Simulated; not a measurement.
# Simulated STM of V(100)-(2x1)-Sb surface alloy, part 2 of 3

Wanted: filled- and empty-state images of V(100)-(2x1)-Sb surface alloy.

Plane-wave DFT, PBE, built-in PAW (the session's first sound run).

So far, work function, upper face (eV): step 2 (relaxation) 3.87.

### Step 3. Band densities for the images

This step: plane-wave DFT, PBE, built-in PAW; Tersoff-Hamann images.

In the Tersoff-Hamann model the current follows the density of the states between the Fermi level and the bias, at the tip's place. That density is a faint tail, so the mesh is dense, empty bands are added and converged tightly, and narrow windows give the spectrum.

Contents of input.yaml:

```yaml
crystal:
  lattice:
    - [6.04, 0.0, 0.0]
    - [0.0, 3.02, 0.0]
    - [0.0, 0.0, 23.34]
  atoms:
    - { symbol: V, position: [0.0, 0.0, 0.3641816624] }
    - { symbol: V, position: [0.5, 0.0, 0.3641816624] }
    - { symbol: V, position: [0.25, 0.5, 0.4288774636] }
    - { symbol: V, position: [0.75, 0.5, 0.4288774636] }
    - { symbol: V, position: [0.0, 0.0, 0.4885976805] }
    - { symbol: V, position: [0.5, 0.0, 0.4918721461] }
    - { symbol: V, position: [0.2380142652, 0.5, 0.5554809878] }
    - { symbol: V, position: [0.7619857348, 0.5, 0.5554809878] }
    - { symbol: V, position: [0.0, 0.0, 0.6094128497] }
    - { symbol: Sb, position: [0.5, 0.0, 0.6323059076] }
kpoints:
  mp_grid: { grid: [10, 20, 1] }
hamiltonian:
  xc: pbe
scf:
  occupations: { method: fermi_dirac, width: 0.05 }
  convergence: { dr2_threshold: 1.0e-09 }
  n_extra_bands: 22
efield:
  axis: 3
  dipole_correction: true
  ramp_position: 0.97
  ramp_width: 0.06
output:
  band_densities:
    - { e_range: [-0.1, 0] }
    - { e_range: [-0.5, 0] }
    - { e_range: [-1.0, 0] }
    - { e_range: [0, 0.1] }
    - { e_range: [0, 0.5] }
    - { e_range: [0, 1.0] }
    - { e_range: [-2.0, -1.8] }
    - { e_range: [-1.8, -1.6] }
    - { e_range: [-1.6, -1.4] }
    - { e_range: [-1.4, -1.2] }
    - { e_range: [-1.2, -1.0] }
    - { e_range: [-1.0, -0.8] }
    - { e_range: [-0.8, -0.6] }
    - { e_range: [-0.6, -0.4] }
    - { e_range: [-0.4, -0.2] }
    - { e_range: [-0.2, 0.0] }
    - { e_range: [0.0, 0.2] }
    - { e_range: [0.2, 0.4] }
    - { e_range: [0.4, 0.6] }
    - { e_range: [0.6, 0.8] }
    - { e_range: [0.8, 1.0] }
    - { e_range: [1.0, 1.2] }
    - { e_range: [1.2, 1.4] }
    - { e_range: [1.4, 1.6] }
    - { e_range: [1.6, 1.8] }
    - { e_range: [1.8, 2.0] }
  band_residual_tolerance: 0.0001
  dos: { projected: true, e_range: [-5, 4] }
  write_potential: true
  write_density: true
  volumetric_format: npy
```

Started as:

```console
> dft run input.yaml --threads 4 --pin off --max-ram 6144MiB --backend cpu --events-out ev --progress --plain --runs-dir out
```

Numbers of over 12 decimals in the logs are rounded to 6 here.

What it wrote:

```text
[...]
Crystal: 10 atoms, lattice volume = 425.740 Å³
Basis set: ecut = 420 eV, 8285 PW (Γ)
Bands: 88, of which v1, the nominal top of the filled ones, is band 66 counted from 1 (65 counted from 0)
Symmetry: 4 space group operations
[...]
k-points: 66 of 200
[...]
SCF iter   1: F=—  HF=-32692.467929 eV  |F-HF|=—  |Δ(HF+E_count)|=         —  Δρ=1.22e-2  dr2=5.78e0  ethr=1.77e-3  p=0.030 e·Å  D=1.27e-2 V/Å  ΔV_dip=-0.30 eV  dr2_dipole=2.18e0  V_vac-E_F(+/−)=3.61/3.91 eV  ⟨swp⟩=8.6  Hψ=24672  notcnv=0  defer=54
[...]
SCF iter  13: F=-32692.373390 eV  HF=-32692.373390 eV  |F-HF|=2.36e-10  |Δ(HF+E_count)|=  3.60e-10  Δρ=1.57e-7  dr2=1.63e-10  ethr=1.00e-12  p=-0.001 e·Å  D=-2.76e-4 V/Å  ΔV_dip=0.01 eV  dr2_dipole=1.86e-13  V_vac-E_F(+/−)=3.87/3.86 eV  ⟨swp⟩=15.5  Hψ=19447  notcnv=0
SCF 1 converged in 13 iterations: F = -32692.373390 eV  dr2 = 1.63e-10
[...]
NSCF: frozen V_eff on 47 k-points
efield: sawtooth ramp at fractional position 0.9700 (kept from the solve that this one continues, or follows in the run), width 0.0600; the density the first Hamiltonian is built on has a dipole p = -0.001 e·Å; the dipole correction subtracts the counter field D = -2.76e-4 V/Å, which shifts the + side's vacuum level by +0.01 eV against the − side's; the planar-averaged density in the ramp window peaks in size at 4.8e-6 e/Å³
WARN: The output density's exchange-correlation potential varies sharply where the density is thin. Do not read a vacuum level from v_tot or v_xc, or from such a field of the output density. On a cell that repeats whose density bears no net charge and no dipole along the vacuum's axis use v_es (v_loc + v_h of the components); under efield.dipole_correction with no amplitude use v_es + v_field, which holds any externa [...]
SCF converged after 13 iterations
Free energy (F): -32692.373390 eV
[...]
Internal energy: -32692.279445 eV  (E = F + TS)
E sigma→0 (E₀):  -32692.326417 eV
Entropy (-TS):   -0.093945 eV (-9.394 meV/atom)
Fermi energy:    3.104072 eV
Dipole field:    D = -0.000277 V/Å  (p = -0.000651 e·Å, saw-weighted, corrected)
Work function:   Φ+ = 3.8656 eV   Φ− = 3.8591 eV
[...]
--- Band table (eV; the first three rows and the last of 66) ---
  k-point 0: bands = [... 62 lower, 3.0988, 3.1671, 3.3256, 3.3304, 3.4136, 3.4203, 3.4976, 3.6247, ... 18 higher]
  k-point 1: bands = [... 62 lower, 3.0757, 3.2361, 3.2864, 3.3196, 3.3293, 3.4278, 3.5284, 3.6064, ... 18 higher]
  k-point 2: bands = [... 62 lower, 3.0096, 3.1089, 3.2099, 3.2661, 3.3895, 3.4986, 3.5359, 3.5499, ... 18 higher]
  k-point 65: bands = [... 62 lower, 2.3130, 2.4158, 2.5724, 2.6541, 2.8662, 3.3726, 3.3863, 3.4186, ... 18 higher]
--- Band densities, each state counted as filled ---
  window                                       electrons  max residual (eV)  cut levels
  e_range: [-0.1, 0]                            0.970000             4.9e-6           0
  e_range: [-0.5, 0]                            6.500000             4.9e-6           0
  e_range: [-1, 0]                             15.170000             4.9e-6           0
  e_range: [0, 0.1]                             1.100000             1.6e-5           0
  e_range: [0, 0.5]                             7.740000             2.8e-5           0
  e_range: [0, 1]                              13.070000             3.5e-5           0
  e_range: [-2, -1.8]                           2.380000             3.1e-6           0
  e_range: [-1.8, -1.6]                         1.960000             3.1e-6           0
  e_range: [-1.6, -1.4]                         2.360000             3.1e-6           0
  e_range: [-1.4, -1.2]                         3.340000             3.2e-6           0
  e_range: [-1.2, -1]                           4.520000             3.2e-6           0
  e_range: [-1, -0.8]                           3.730000             2.8e-6           0
  e_range: [-0.8, -0.6]                         3.140000             3.1e-6           0
  e_range: [-0.6, -0.4]                         3.320000             3.1e-6           0
  e_range: [-0.4, -0.2]                         2.760000             3.2e-6           0
  e_range: [-0.2, 0]                            2.220000             4.9e-6           0
  e_range: [0, 0.2]                             2.830000             2.7e-5           0
  e_range: [0.2, 0.4]                           3.140000             2.8e-5           0
  e_range: [0.4, 0.6]                           2.830000             2.7e-5           0
  e_range: [0.6, 0.8]                           2.360000             3.5e-5           0
  e_range: [0.8, 1]                             1.910000             3.5e-5           0
  e_range: [1, 1.2]                             2.500000             3.1e-5           0
  e_range: [1.2, 1.4]                           2.980000             4.7e-5           0
  e_range: [1.4, 1.6]                           3.580000             4.9e-5           0
  e_range: [1.6, 1.8]                           3.350000             3.4e-5           0
  e_range: [1.8, 2]                             3.770000             2.1e-5           0
```

It took 52 s on 4 threads of AMD EPYC 9B45 (Zen 5), shared host; peak memory 2.9 GiB.

In the SCF lines HF is the Harris–Foulkes energy and dr2 the Hartree energy of the density residual, in eV; the loop may stop once dr2 is under the threshold and the program's other checks hold. Hψ counts applications of the Hamiltonian.

This step gave:

```yaml
energy_at_zero_smearing: -32692.3264 eV
work_function_upper_face: 3.866 eV
dipole_along_the_normal: -6.51e-4 e·Å
decay_constant_at_minus_0p1_v: 1.156 Å⁻¹
decay_constant_at_minus_0p5_v: 1.178 Å⁻¹
decay_constant_at_minus_1_v: 1.175 Å⁻¹
decay_constant_at_plus_0p1_v: 1.129 Å⁻¹
decay_constant_at_plus_0p5_v: 1.051 Å⁻¹
decay_constant_at_plus_1_v: 0.9811 Å⁻¹
```

Tip height over the top atom over a1 and a2. Constant current at the density 2.086e-07 e/Å^3, sample bias +0.1 V.

Values in Å, 12 rows by 16 columns, each cell a mean:
```
5.010 5.009 5.007 5.007 5.009 5.014 5.019 5.024 5.025 5.021 5.016 5.010 5.007 5.007 5.008 5.009
5.010 5.009 5.006 5.004 5.004 5.008 5.012 5.016 5.016 5.013 5.009 5.005 5.004 5.005 5.008 5.010
5.011 5.009 5.004 4.999 4.996 4.997 5.000 5.002 5.003 5.001 4.998 4.997 4.998 5.002 5.007 5.010
5.011 5.008 5.002 4.994 4.988 4.986 4.986 4.987 4.988 4.986 4.986 4.987 4.992 4.999 5.006 5.010
5.011 5.008 4.999 4.990 4.981 4.976 4.975 4.974 4.974 4.974 4.975 4.979 4.986 4.996 5.006 5.010
5.011 5.008 4.998 4.987 4.978 4.971 4.969 4.968 4.967 4.969 4.970 4.975 4.984 4.994 5.005 5.010
5.011 5.008 4.999 4.988 4.979 4.973 4.971 4.970 4.970 4.971 4.972 4.976 4.985 4.995 5.005 5.010
5.011 5.008 5.001 4.992 4.984 4.981 4.980 4.980 4.981 4.980 4.980 4.982 4.989 4.997 5.006 5.010
5.011 5.008 5.003 4.997 4.992 4.992 4.993 4.995 4.995 4.994 4.992 4.992 4.995 5.000 5.007 5.010
5.010 5.009 5.005 5.002 5.000 5.003 5.006 5.010 5.010 5.008 5.004 5.001 5.001 5.004 5.007 5.010
5.010 5.009 5.007 5.006 5.007 5.011 5.016 5.021 5.021 5.018 5.013 5.008 5.006 5.006 5.008 5.010
5.009 5.009 5.008 5.008 5.010 5.015 5.021 5.026 5.027 5.023 5.017 5.011 5.008 5.007 5.008 5.009
```
Columns: a1 from 0 to 0.978; rows upwards: a2 from 0 to 0.958.

Tip height over the top atom over a1 and a2. Constant current at the density 4.706e-04 e/Å^3, sample bias +1 V.

Ten even steps from '_' (2.89 Å) to '@' (3.08 Å):
```
%%%%####**++++**##%%@@@@@@@@##**++++++**##%%%%
%%%%####**++++**##%%@@@@@@%%##**++++++**##%%%%
%%%%##**++++++++**##%%@@%%%%##**++++++**##%%%%
%%%%##**++====++++##%%%%%%##**++====++**##%%%%
%%%%##**++==--==++**######**++========++####%%
%%%%##**==------==++******++==------==++**##%%
%%%%##++==--::::--==++++++++----::::--++**##%%
%%####++==::....::--========--::..::--==**##%%
%%##**++--::......::--------::......::==**##%%
%%##**++--..____....::----::..____..::==**##%%
%%##**++--..______..::::::....______::==**##%%
%%##**++--..______..::::::..________::==**##%%
%%##**++--..______..::::::....______::==**##%%
%%##**++--..____....::----::..____..::==**##%%
%%##**++--::......::--------::......::==**##%%
%%####++==::....::--========--::..::--==**##%%
%%%%##++==--::::--==++++++++----::::--++**##%%
%%%%##**==------==++******++==------==++**##%%
%%%%##**++==--==++**######**++========++####%%
%%%%##**++====++++##%%%%%%##**++====++**##%%%%
%%%%##**++++++++**##%%@@%%%%##**++++++**##%%%%
%%%%####**++++**##%%@@@@@@%%##**++++++**##%%%%
%%%%####**++++**##%%@@@@@@@@##**++++++**##%%%%
%%%%####**++++**##%%@@@@@@@@%%**++++++**##%%%%
```
Columns: a1 from 0 to 0.978; rows upwards: a2 from 0 to 0.958.

Tip height over the top atom over a1 and a2. Constant current at the density 1.494e-05 e/Å^3, sample bias -0.1 V.

Ten even steps from '0' (2.90 Å) to '9' (3.19 Å):
```
10000124689998753100001
11000124689998753100011
11100124578998653100111
22110123568887642111112
22211113467776532111122
33211112356665432111223
33321111345554321111233
44321101234443211012334
44321100123332210012344
44432100012222100012344
54432000011221000012345
54432000011211000012345
54432000011221000012345
44432100012222100012344
44321100123332210012344
44321101234443211012334
33321111345554321111233
33211112356665432111223
22211113467776532111122
22110123568887642111112
11100124578998653100111
11000124689998753100011
10000124689998753100001
00000124689999753100000
```
Columns: a1 from 0 to 0.978; rows upwards: a2 from 0 to 0.958.

Tip height over the top atom over a1 and a2. Constant current at the density 5.950e-07 e/Å^3, sample bias -0.5 V.

Values in Å, 12 rows by 16 columns, each cell a mean:
```
4.82 4.84 4.88 4.93 5.01 5.08 5.13 5.17 5.17 5.15 5.10 5.03 4.96 4.89 4.84 4.82
4.83 4.84 4.88 4.93 5.00 5.07 5.13 5.16 5.16 5.14 5.10 5.03 4.95 4.89 4.85 4.83
4.83 4.84 4.88 4.93 4.99 5.06 5.11 5.15 5.15 5.13 5.08 5.02 4.95 4.89 4.85 4.84
4.84 4.85 4.88 4.92 4.98 5.05 5.10 5.13 5.14 5.11 5.07 5.01 4.94 4.89 4.86 4.84
4.85 4.85 4.88 4.92 4.98 5.04 5.09 5.12 5.13 5.10 5.06 5.00 4.94 4.89 4.86 4.85
4.85 4.86 4.88 4.92 4.97 5.03 5.08 5.12 5.12 5.10 5.05 4.99 4.93 4.89 4.86 4.85
4.85 4.85 4.88 4.92 4.97 5.04 5.08 5.12 5.12 5.10 5.06 4.99 4.93 4.89 4.86 4.85
4.84 4.85 4.88 4.92 4.98 5.04 5.09 5.13 5.13 5.11 5.06 5.00 4.94 4.89 4.86 4.85
4.84 4.85 4.88 4.92 4.99 5.06 5.11 5.14 5.15 5.12 5.08 5.01 4.95 4.89 4.85 4.84
4.83 4.84 4.88 4.93 5.00 5.07 5.12 5.15 5.16 5.13 5.09 5.02 4.95 4.89 4.85 4.83
4.82 4.84 4.88 4.93 5.01 5.08 5.13 5.17 5.17 5.15 5.10 5.03 4.96 4.89 4.85 4.83
4.82 4.83 4.88 4.93 5.01 5.08 5.14 5.17 5.17 5.15 5.10 5.03 4.96 4.89 4.84 4.82
```
Columns: a1 from 0 to 0.978; rows upwards: a2 from 0 to 0.958.

Density over a1 and a2. Constant height 5 Å over the top atom, sample bias +1 V.

Values in units of 1e-5 e/Å³, 12 rows by 16 columns, each cell a mean:
```
1.0 1.0 1.0 1.0 0.9 0.9 0.9 0.9 0.9 0.9 0.9 0.9 0.9 1.0 1.0 1.0
1.0 1.0 1.0 0.9 0.9 0.9 0.9 0.9 0.9 0.9 0.9 0.9 0.9 1.0 1.0 1.0
1.0 1.0 1.0 0.9 0.9 0.9 0.9 0.9 0.9 0.9 0.9 0.9 0.9 1.0 1.0 1.0
1.0 1.0 1.0 0.9 0.9 0.9 0.9 0.9 0.9 0.9 0.9 0.9 0.9 1.0 1.0 1.0
1.0 1.0 1.0 0.9 0.9 0.9 0.9 0.9 0.9 0.9 0.9 0.9 0.9 1.0 1.0 1.0
1.0 1.0 1.0 0.9 0.9 0.9 0.9 0.9 0.9 0.9 0.9 0.9 0.9 1.0 1.0 1.0
1.0 1.0 1.0 0.9 0.9 0.9 0.9 0.9 0.9 0.9 0.9 0.9 0.9 1.0 1.0 1.0
1.0 1.0 1.0 0.9 0.9 0.9 0.9 0.9 0.9 0.9 0.9 0.9 0.9 1.0 1.0 1.0
1.0 1.0 1.0 0.9 0.9 0.9 0.9 0.9 0.9 0.9 0.9 0.9 0.9 1.0 1.0 1.0
1.0 1.0 1.0 0.9 0.9 0.9 0.9 0.9 0.9 0.9 0.9 0.9 0.9 1.0 1.0 1.0
1.0 1.0 1.0 1.0 0.9 0.9 0.9 0.9 0.9 0.9 0.9 0.9 0.9 1.0 1.0 1.0
1.0 1.0 1.0 1.0 0.9 0.9 0.9 0.9 0.9 0.9 0.9 0.9 0.9 1.0 1.0 1.0
```
Columns: a1 from 0 to 0.978; rows upwards: a2 from 0 to 0.958.

Table of local density of states 4 A over the top atom by energy, zero at the Fermi level; values in e/(Å³ eV):

```csv
energy (eV),mean over the cell,over Sb (atom 10),over V (atom 9)
-1.90,1.5e-5,3.0e-5,8.7e-6
-1.70,5.4e-6,1.5e-5,1.6e-6
-1.50,1.9e-5,4.1e-5,5.8e-6
-1.30,1.3e-5,3.2e-5,5.1e-6
-1.10,4.7e-5,9.6e-5,1.9e-5
-0.90,7.7e-6,1.8e-5,2.6e-6
-0.70,1.4e-5,2.4e-5,7.9e-6
-0.50,1.1e-5,1.6e-5,9.5e-6
-0.30,9.7e-6,2.3e-5,3.7e-6
-0.10,1.7e-5,2.5e-5,1.2e-5
-0.05,1.5e-5,2.1e-5,1.3e-5
0.05,2.1e-5,2.4e-5,2.1e-5
0.10,2.8e-5,3.4e-5,2.7e-5
0.30,3.1e-5,3.8e-5,2.8e-5
0.50,5.6e-5,8.1e-5,4.4e-5
0.70,1.3e-4,1.5e-4,1.1e-4
0.90,1.0e-4,4.8e-5,1.6e-4
1.10,2.0e-4,1.1e-4,3.1e-4
1.30,2.0e-4,1.1e-4,3.3e-4
1.50,1.1e-4,1.1e-4,1.4e-4
1.70,1.1e-4,1.4e-4,1.1e-4
1.90,1.6e-4,1.2e-4,2.2e-4
```

States from 0 to 1 eV. Table of planar mean of the window's density by height over the top atom:

```csv
height over the top atom (Å),planar mean of the window's density (e/Å³)
1.50,0.00669
1.75,0.00445
2.00,0.00290
2.25,0.00186
2.50,0.00119
2.75,7.5e-4
3.00,4.7e-4
3.25,2.9e-4
3.50,1.8e-4
3.75,1.1e-4
4.00,6.9e-5
4.25,4.2e-5
4.50,2.5e-5
4.75,1.5e-5
5.00,9.3e-6
5.25,5.6e-6
5.50,3.4e-6
5.75,2.1e-6
6.00,1.2e-6
6.25,7.5e-7
6.50,4.6e-7
6.75,2.8e-7
7.00,1.7e-7
```

Projected DOS per atom over height of the atomic layer and energy from the Fermi level. Layers: V2 V2 V2 V2 V Sb from below.

Ten even steps from '_' (0.06 states/eV) to '@' (3.46 states/eV), each cell a mean:
```
==%%######..
==++++++==__
##==----++__
++::::::##__
==..::..++__
@@::::::--__
%%--::----__
++::::--==__
**--====++__
++==++++++..
==++**++**::
====::--::::
::==::--::..
--------::..
::--------..
..::--::::::
__..::....--
__________::
__________::
__________::
__________..
__________::
```
Columns: height of the atomic layer (Å) from 8.5 to 14.8 (not evenly spaced); rows upwards: energy from the Fermi level (eV) from -4.97 to 2.24.

Band density in the ca plane at fractional y = 0.000, with atoms of V and Sb within 0.2 Å of it.

Ten steps, logarithmic in the rise over the least value, from '0' (0.00 Å⁻³) to '9' (0.12 Å⁻³), each cell a mean:
```
23456887520157752113688531000000000000000000
22344554311234442113466311000000000000000000
12233332211222222112343100000000000000000000
12222222211222222112222100000000000000000000
12222222211222222211111111000000000000000000
22333343211233333221110111100000000000000000
23456776421146653221100111110000000000000000
23457998521147863221101211110000000000000000
23457998521147763221101211110000000000000000
22345555311134443221100111100000000000000000
12333233211222222211111111100000000000000000
12222222211222222111221100000000000000000000
12222222211222222112332100000000000000000000
12333443211233332112454210000000000000000000
22346776411246652113577521000000000000000000
23457998520147851124799631100000000000000000
```
Columns run along c (16.0 Å, from fractional 0.28 to 0.96 of the cell), rows up along a (6.0 Å). Atoms in or near the plane, at fractional coordinates: V at (0.36, 0.00), V at (0.36, 0.50), V at (0.49, 0.00), V at (0.49, 0.50), V at (0.61, 0.00), Sb at (0.63, 0.50).

Band density in the ca plane at fractional y = 0.000, with atoms of V and Sb within 0.2 Å of it.

Values in Å⁻³, 9 rows by 16 columns, each cell a mean:
```
0.01 0.11 0.26 0.03 0.08 0.12 0.01 0.15 0.13 0.00 0.00 0.00 0.00 0.00 0.00 0.00
0.01 0.02 0.03 0.02 0.03 0.02 0.02 0.03 0.01 0.00 0.00 0.00 0.00 0.00 0.00 0.00
0.01 0.02 0.02 0.01 0.02 0.02 0.02 0.01 0.01 0.00 0.00 0.00 0.00 0.00 0.00 0.00
0.01 0.08 0.17 0.03 0.05 0.10 0.02 0.01 0.01 0.01 0.00 0.00 0.00 0.00 0.00 0.00
0.01 0.21 0.48 0.04 0.10 0.29 0.01 0.01 0.01 0.01 0.00 0.00 0.00 0.00 0.00 0.00
0.01 0.05 0.08 0.02 0.03 0.05 0.02 0.01 0.01 0.01 0.00 0.00 0.00 0.00 0.00 0.00
0.01 0.02 0.02 0.01 0.02 0.02 0.02 0.01 0.01 0.00 0.00 0.00 0.00 0.00 0.00 0.00
0.01 0.03 0.05 0.02 0.03 0.03 0.02 0.04 0.02 0.00 0.00 0.00 0.00 0.00 0.00 0.00
0.01 0.17 0.40 0.04 0.09 0.18 0.01 0.23 0.19 0.00 0.00 0.00 0.00 0.00 0.00 0.00
```
Columns run along c (16.0 Å, from fractional 0.28 to 0.96 of the cell), rows up along a (6.0 Å). Atoms in or near the plane, at fractional coordinates: V at (0.36, 0.00), V at (0.36, 0.50), V at (0.49, 0.00), V at (0.49, 0.50), V at (0.61, 0.00), Sb at (0.63, 0.50).

Band density in the ca plane at fractional y = 0.000, with atoms of V and Sb within 0.2 Å of it.

Values in units of 1e-1 Å⁻³, 9 rows by 16 columns, each cell a mean:
```
0.2 2.3 5.2 0.7 1.7 2.9 0.4 3.5 3.1 0.1 0.0 0.0 0.0 0.0 0.0 0.0
0.1 0.4 0.7 0.4 0.6 0.5 0.4 0.6 0.3 0.1 0.0 0.0 0.0 0.0 0.0 0.0
0.1 0.3 0.6 0.4 0.6 0.5 0.4 0.2 0.1 0.1 0.0 0.0 0.0 0.0 0.0 0.0
0.2 1.7 3.6 0.6 1.5 2.9 0.4 0.1 0.1 0.2 0.0 0.0 0.0 0.0 0.0 0.0
0.2 3.9 9.5 0.8 2.5 7.4 0.2 0.1 0.2 0.2 0.1 0.0 0.0 0.0 0.0 0.0
0.1 1.0 1.8 0.6 1.1 1.4 0.4 0.1 0.1 0.2 0.0 0.0 0.0 0.0 0.0 0.0
0.1 0.3 0.5 0.3 0.6 0.5 0.4 0.3 0.1 0.1 0.0 0.0 0.0 0.0 0.0 0.0
0.1 0.6 1.2 0.5 0.7 0.7 0.5 0.9 0.6 0.1 0.0 0.0 0.0 0.0 0.0 0.0
0.2 3.2 7.9 0.8 2.2 4.3 0.3 5.2 4.5 0.1 0.0 0.0 0.0 0.0 0.0 0.0
```
Columns run along c (16.0 Å, from fractional 0.28 to 0.96 of the cell), rows up along a (6.0 Å). Atoms in or near the plane, at fractional coordinates: V at (0.36, 0.00), V at (0.36, 0.50), V at (0.49, 0.00), V at (0.49, 0.50), V at (0.61, 0.00), Sb at (0.63, 0.50).

By hand: a state at energy E under a flat barrier decays with κ = 0.512 √(barrier in eV) Å⁻¹. For the window at +0.1 V the mean barrier is 3.87 − (+0.05) = 3.82 eV, so κ = 1.00 Å⁻¹ for states at the zone centre; the fit gives 1.13 Å⁻¹. It is larger, as for states with momentum along the surface, which decay faster.

Over the biases and setpoints the corrugation runs from 0.060 to 0.58 Å.

[end of part 2 of 3]

[Logs are printed without paths, hosts, clocks, repeated set-up lines and the standing remarks that a program may print on its own settings, such as how far it seeks lower states.]

[Hosts, paths, dates, database ids (printed as entryN), source tags and the programs' standing remarks are cut or masked in the printed files.]
